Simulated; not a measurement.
The crystal is MoSTe/MoSTe (bilayer of trigonal-prismatic sheets).

The cell holds 6 atoms: 2 Mo, 2 S and 2 Te. Its edges and angles: a = 3.326 Å, b = 3.326 Å, c = 43.700 Å, α = 90.0°, β = 90.0°, γ = 120.0°. Regions: layer 1 (MoSTe), 3 atoms (1 Mo, 1 S and 1 Te); layer 2 (MoSTe), 3 atoms (1 Mo, 1 S and 1 Te). Vacuum lies along c.

```xyz
6
Lattice="3.3256 0.0000 0.0000 -1.6628 2.8800 0.0000 0.0000 0.0000 43.7000" Properties=species:S:1:pos:R:3
Mo    0.0000    1.9200   18.6377
S     1.6628    0.9600   20.1136
Te    1.6628    0.9600   16.7265
Mo    0.0000    1.9200   25.0623
S     1.6628    0.9600   23.5864
Te    1.6628    0.9600   26.9735
```

The structure was relaxed with PBE-D3(BJ). At the settings of the band run the largest force is still 0.15 eV/Å. The runs that relaxed it are not among those shown. Spin-orbit coupling is left out unless a run names it.

Gaps computed with an electronic-structure code without a self-energy: PBE 0.52 eV and PBE+SOC 0.52 eV.

**Question.** What gap should G0W0 on PBE give (6×6×1 mesh, 617 empty bands, screening to 75 eV, PAW set soft_1 files)?

About 0.95 eV: on its mesh the run moves the gap from 0.56 eV by +0.42 eV, and the mesh misses the edges by 0.04 eV. Bands and cutoff are finite, so the gap is not at the basis limit. The miss can reach some tenths of an eV and take either sign; the mesh is an error of its own. The mesh in the plane is coarse for a sheet; gap and any exciton binding can still move on denser ones. The many-body steps are scalar-relativistic: spin-orbit coupling is not in them.

Run times and hardware (TeMoS, 6 atoms, k-mesh 6×6×1, cutoff 420 eV), all on 8 threads of Arm Neoverse V1, shared host:

| run | level | empty bands | screening cutoff | frequencies | wall time |
| --- | --- | --- | --- | --- | --- |
| SCF and bands | PBE | – | – | – | 6.7 s |
| G0W0 | PBE | 617 | 75 eV | contour deformation | 8.5 min |
| SCF and bands | PBE, spin-orbit | – | – | – | 25 s |

[Paths, hosts, dates, memory and timing lines, banners, echoed tables and standing remarks are left out of the program output.]

[Logs are printed without paths, hosts, clocks, repeated set-up lines and the standing remarks that a program may print on its own settings, such as how far it seeks lower states.]

[Runs of the session that timed out or met a known fault of the program may be left out.]

[Cells called generated may have been cut or substituted from an entry of the Crystallography Open Database or the Materials Project.]

[Hosts, paths, dates, database ids (printed as entryN), source tags and the programs' standing remarks are cut or masked in the printed files.]
